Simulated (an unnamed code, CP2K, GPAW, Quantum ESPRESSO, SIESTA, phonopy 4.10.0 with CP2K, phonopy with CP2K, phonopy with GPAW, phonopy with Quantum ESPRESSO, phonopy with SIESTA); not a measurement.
# PtC (Fm-3m): frozen phonons in the unit cell, part 3 of 3

Is this structure of PtC (Fm-3m) stable at the zone centre, and do the programs agree?

Quantum ESPRESSO 7.5; DFT LDA, plane waves, GBRV ultrasoft pseudopotentials (first level; the others are named where they enter).

So far, highest optical zone-centre mode (no LO-TO term) (cm⁻¹): step 5 (from forces to phonons, Quantum ESPRESSO LDA (own cell)) -544; step 8 (from forces to phonons, GPAW LDA (own cell)) -550; step 12 (force constants by phonopy, SIESTA LDA TZP (own cell)) -544.

The structure was built from a prototype and need not be the compound's stable phase.

### Step 15. Displaced cells, CP2K LDA DZVP-MOLOPT-SR-GTH (own cell)

Level of this step: DFT LDA, Gaussian and plane waves, DZVP-MOLOPT-SR-GTH basis, GTH pseudopotentials (CP2K).

The input, forces.py:

```python
import os
import numpy as np
from ase.io import read, write
from ase.units import Rydberg
from ase.calculators.cp2k import CP2K
from glob import glob

INP = '''&FORCE_EVAL
 &DFT
  &XC
   &XC_FUNCTIONAL PADE
   &END
  &END
  &MGRID
   REL_CUTOFF 60
  &END
  &QS
   EPS_DEFAULT 1E-12
  &END
  &KPOINTS
   SCHEME MONKHORST-PACK 16 16 16
   GAMMA_CENTERED T
  &END
  &SCF
   EPS_SCF 2E-8
   SCF_GUESS ATOMIC
   ADDED_MOS 8
   &DIAGONALIZATION
   &END
   &MIXING
    METHOD BROYDEN_MIXING
    ALPHA 0.2
    NBUFFER 10
   &END
   &SMEAR
    METHOD FERMI_DIRAC
    ELECTRONIC_TEMPERATURE 1160
   &END
  &END
 &END
&END'''

def calculator(label):
    return CP2K(command='mpirun -n 4 cp2k.psmp -s', label=label, xc=None, basis_set='DZVP-MOLOPT-SR-GTH', basis_set_file='BASIS_MOLOPT',
                potential_file='GTH_POTENTIALS', pseudo_potential='GTH-PADE', cutoff=800 * Rydberg, max_scf=200,
                stress_tensor=False, print_level='MEDIUM', inp=INP)

forces = []
for name in sorted(glob('POSCAR-*')):
    atoms = read(name, format='vasp')
    atoms.calc = calculator(name.replace('POSCAR', 'disp'))
    forces.append(atoms.get_forces())
    print(name, 'energy', round(atoms.get_potential_energy(), 6), 'eV  largest force', round(float(abs(forces[-1]).max()), 5), 'eV/A', flush=True)
    atoms.calc.close()
np.save('forces.npy', np.array(forces))
```

The input, POSCAR:

```
Pt C 
 1.0000000000000000
     0.0000000000000000    2.1568867999999966    2.1568867999999983
     2.1568867999999997    0.0000000000000000    2.1568867999999997
     2.1568867999999997    2.1568867999999974    0.0000000000000000
 Pt  C  
   1   1
Direct
  0.0000000000000000  0.0000000000000000  0.0000000000000000
  0.4999999999999999  0.5000000000000000  0.5000000000000000
```

The input, displace.py:

```python
import phonopy
from phonopy.interface.calculator import read_crystal_structure, write_supercells_with_displacements

cell, info = read_crystal_structure('POSCAR', interface_mode='vasp')
ph = phonopy.Phonopy(cell, supercell_matrix=[1, 1, 1], primitive_matrix='P')
ph.generate_displacements(distance=0.01)
write_supercells_with_displacements('vasp', ph.supercell, ph.supercells_with_displacements)
ph.save('phonopy_disp.yaml')
print(len(ph.supercells_with_displacements), 'displaced supercells of', len(ph.supercell), 'atoms')
```

Started as:

```sh
$ python displace.py
$ python forces.py
```

What it wrote:

```text
POSCAR-001 energy -3438.431991 eV  largest force 0.10309 eV/A
POSCAR-002 energy -3438.431989 eV  largest force 0.10309 eV/A
```

Worked out from the results:

```
net force left over, by displaced cell : 0, 1.90e-4 eV/Å
```

The largest force component is 0.10 eV/Å.

### Step 16. Force constants by phonopy, CP2K LDA DZVP-MOLOPT-SR-GTH (own cell)

The input, phonons.py:

```python
import numpy as np
import phonopy

ph = phonopy.load('phonopy_disp.yaml', produce_fc=False, is_nac=False)
f = np.load('forces.npy')
ph.forces = f - f.mean(axis=1, keepdims=True)
ph.produce_force_constants()
ph.symmetrize_force_constants()
ph.run_qpoints([[0, 0, 0]])
print('THz', np.round(ph.qpoints.frequencies[0], 3))
ph.set_irreps([0, 0, 0], degeneracy_tolerance=0.05)
ph.show_irreps()
```

Started as:

```sh
$ python phonons.py
```

What it wrote:

```text
THz [-17.742 -17.742 -17.742  -0.     -0.      0.   ]

-------------------------------
  Irreducible representations
-------------------------------
q-point: [0. 0. 0.]
Point group: m-3m
Point group at q-point: m-3m

Original rotation matrices:

     1         2         3         4         5         6
 --------  --------  --------  --------  --------  --------
  1  0  0  -1  0  0   1  1  1  -1 -1 -1   0  1  0   0 -1  0
  0  1  0   0 -1  0   0  0 -1   0  0  1   1  0  0  -1  0  0
  0  0  1   0  0 -1  -1  0  0   1  0  0  -1 -1 -1   1  1  1

     7         8         9        10        11        12
 --------  --------  --------  --------  --------  --------
[...]
13        14        15        16        17        18
 --------  --------  --------  --------  --------  --------
[...]
37        38        39        40        41        42
[...]
43        44        45        46        47        48
[...]
Transformation matrix:

 0.000  0.500  0.500
 0.500  0.000  0.500
 0.500  0.500  0.000

[...]
C4        S4       C4^2       sgh       C2        sgd
[...]
C4^2       sgh       C2        sgd       C3        S6
[...]
C2        sgd       C3        S6        C4        S4
[...]
C3        S6        C2        sgd       C3        S6
[...]
C4        S4        C3        S6        C4        S4
[...]
C3        S6        C2        sgd       C3        S6
 --------  --------  --------  --------  --------  --------
[...]
C2        sgd       C3        S6        C4        S4
 --------  --------  --------  --------  --------  --------
[...]
0  0 -1   0  0  1   0  0 -1   0  0  1   0  0 -1   0  0  1
  0 -1  0   0  1  0  -1  0  0   1  0  0   0  1  0   0 -1  0

Character table:

  1 ( -17.742): T1u
    ( 3,   0.0) ( 3, 180.0) ( 1,   0.0) ( 1, 180.0) ( 1, 180.0) ( 1,   0.0)
    ( 1,   0.0) ( 1, 180.0) ( 1, 180.0) ( 1,   0.0) ( 1, 180.0) ( 1,   0.0)
    ( 1, 180.0) ( 1,   0.0) ( 1, 180.0) ( 1,   0.0) ( 0,   0.0) ( 0,   0.0)
[...]
4 (  -0.000): T1u
[...]
( 0,   0.0) ( 0,   0.0) ( 1, 180.0) ( 1,   0.0) ( 0,   0.0) ( 0,   0.0)
    ( 1, 180.0) ( 1,   0.0) ( 0,   0.0) ( 0,   0.0) ( 1,   0.0) ( 1, 180.0)
```

Numbers from this step:

* highest optical zone-centre mode (no LO-TO term): -591.8 cm⁻¹
* lowest optical zone-centre mode: -591.8 cm⁻¹

No LO-TO term; unit eigenvectors of the mass-weighted matrix. Modes at Γ, with each element's share of the kinetic energy (negative means imaginary):

```csv
mode,frequency (cm⁻¹),symmetry,Pt %,C %
1,-591.8,T1u,6,94
2,-591.8,T1u,6,94
3,-591.8,T1u,6,94
4,0.0,T1u,94,6
5,0.0,T1u,94,6
6,0.0,T1u,94,6
```

The highest optical mode goes from 544i cm⁻¹ in the first level to 592i cm⁻¹, in a cell 5.0 % smaller.

### Step 17. The two compared: Quantum ESPRESSO LDA GBRV ultrasoft 45 (own cell) and CP2K LDA DZVP-MOLOPT-SR-GTH 800 (own cell)

Worked out from the results:

```
root-mean-square difference : 48.18 cm⁻¹
largest difference          : 48.18 cm⁻¹
```

Optical modes, paired by symmetry label. Frequencies side by side, by row:

```csv
q (reciprocal lattice),mode,Quantum ESPRESSO LDA GBRV ultrasoft 45 (own cell) (cm⁻¹),CP2K LDA DZVP-MOLOPT-SR-GTH 800 (own cell) (cm⁻¹)
0 0 0,1,-543.6,-591.8
0 0 0,2,-543.6,-591.8
0 0 0,3,-543.6,-591.8
```

The largest difference on the solved modes is 48.2 cm⁻¹, 8.9 % of the first level's largest frequency in size, on a mode that goes from 544i to 592i cm⁻¹.

### Step 18. The ladder

Results are set side by side.

Optical modes at the zone centre, no LO-TO term. Levels:

```csv
level,volume (Å³/atom),highest (cm⁻¹),median (cm⁻¹),lowest optical (cm⁻¹),imaginary modes
Quantum ESPRESSO LDA GBRV ultrasoft 45 (own cell),10.56,-543.6,-543.6,-543.6,3
GPAW LDA 650 (own cell),10.52,-550.2,-550.2,-550.2,3
SIESTA LDA TZP (own cell),10.6,-543.6,-543.6,-543.6,3
CP2K LDA DZVP-MOLOPT-SR-GTH 800 (own cell),10.03,-591.8,-591.8,-591.8,3
```

The highest mode spans -591.8 to -543.6 cm⁻¹ over the rows.

### Step 19. Results

| Quantity | Value |
| --- | --- |
| space group after relaxation | Fm-3m |
| highest and lowest optical mode, Quantum ESPRESSO LDA GBRV ultrasoft 45 (own cell) | -544 and -544 cm⁻¹ |
| highest and lowest optical mode, GPAW LDA 650 (own cell) | -550 and -550 cm⁻¹ |
| highest and lowest optical mode, SIESTA LDA TZP (own cell) | -544 and -544 cm⁻¹ |
| highest and lowest optical mode, CP2K LDA DZVP-MOLOPT-SR-GTH 800 (own cell) | -592 and -592 cm⁻¹ |
| highest optical zone-centre mode (no LO-TO term) (first level) | -543.6 cm⁻¹ |

What this shows: With Quantum ESPRESSO LDA the optical modes of PtC at the zone centre lie at 544i cm⁻¹, so the structure is a saddle point at this level. Each in its own relaxed cell, SIESTA LDA TZP misses Quantum ESPRESSO LDA GBRV ultrasoft 45 by 0 %, and CP2K LDA DZVP-MOLOPT-SR-GTH 800, the farthest, misses it by 8.9 % of its largest frequency in size (root mean square). Of the further levels GPAW LDA 650 (own cell) and SIESTA LDA TZP (own cell) stand closest, 1.2 % apart by the same measure. Imaginary modes count as negative numbers here; near zero a small change of the force constants moves a frequency far, so these shares overstate differences in soft modes and another measure could rank the levels otherwise. The levels ran on unlike k meshes (16×16×16 and 18×18×18), which enters the differences in a metal. Where modes are paired by rank, a crossing of modes can hide larger changes than these shares show. Every level has imaginary modes at the zone centre, so this structure is a saddle point. These are harmonic frequencies at zero temperature: anharmonic shifts and linewidths and thermal expansion are left out. Spin-orbit coupling is left out, which can matter for the heavy elements here. In a metal the frequencies hang on the k mesh and the smearing, most of all near Kohn anomalies. The unnamed code's run uses PAW files made for PBE under another functional. The structure is a hypothetical one, built on a prototype. The electrons are smeared by 0.0999611 and 0.1 eV in the forces, which acts like an electron temperature; in a metal or semimetal, modes can move by several per cent with it and with the k mesh.

[Host names and launcher messages were left out of these logs when they were recorded.]

[Logs are printed without paths, hosts, clocks, repeated set-up lines and the standing remarks that a program may print on its own settings, such as how far it seeks lower states.]

[Hosts, paths, dates, database ids (printed as entryN), source tags and the programs' standing remarks are cut or masked in the printed files.]
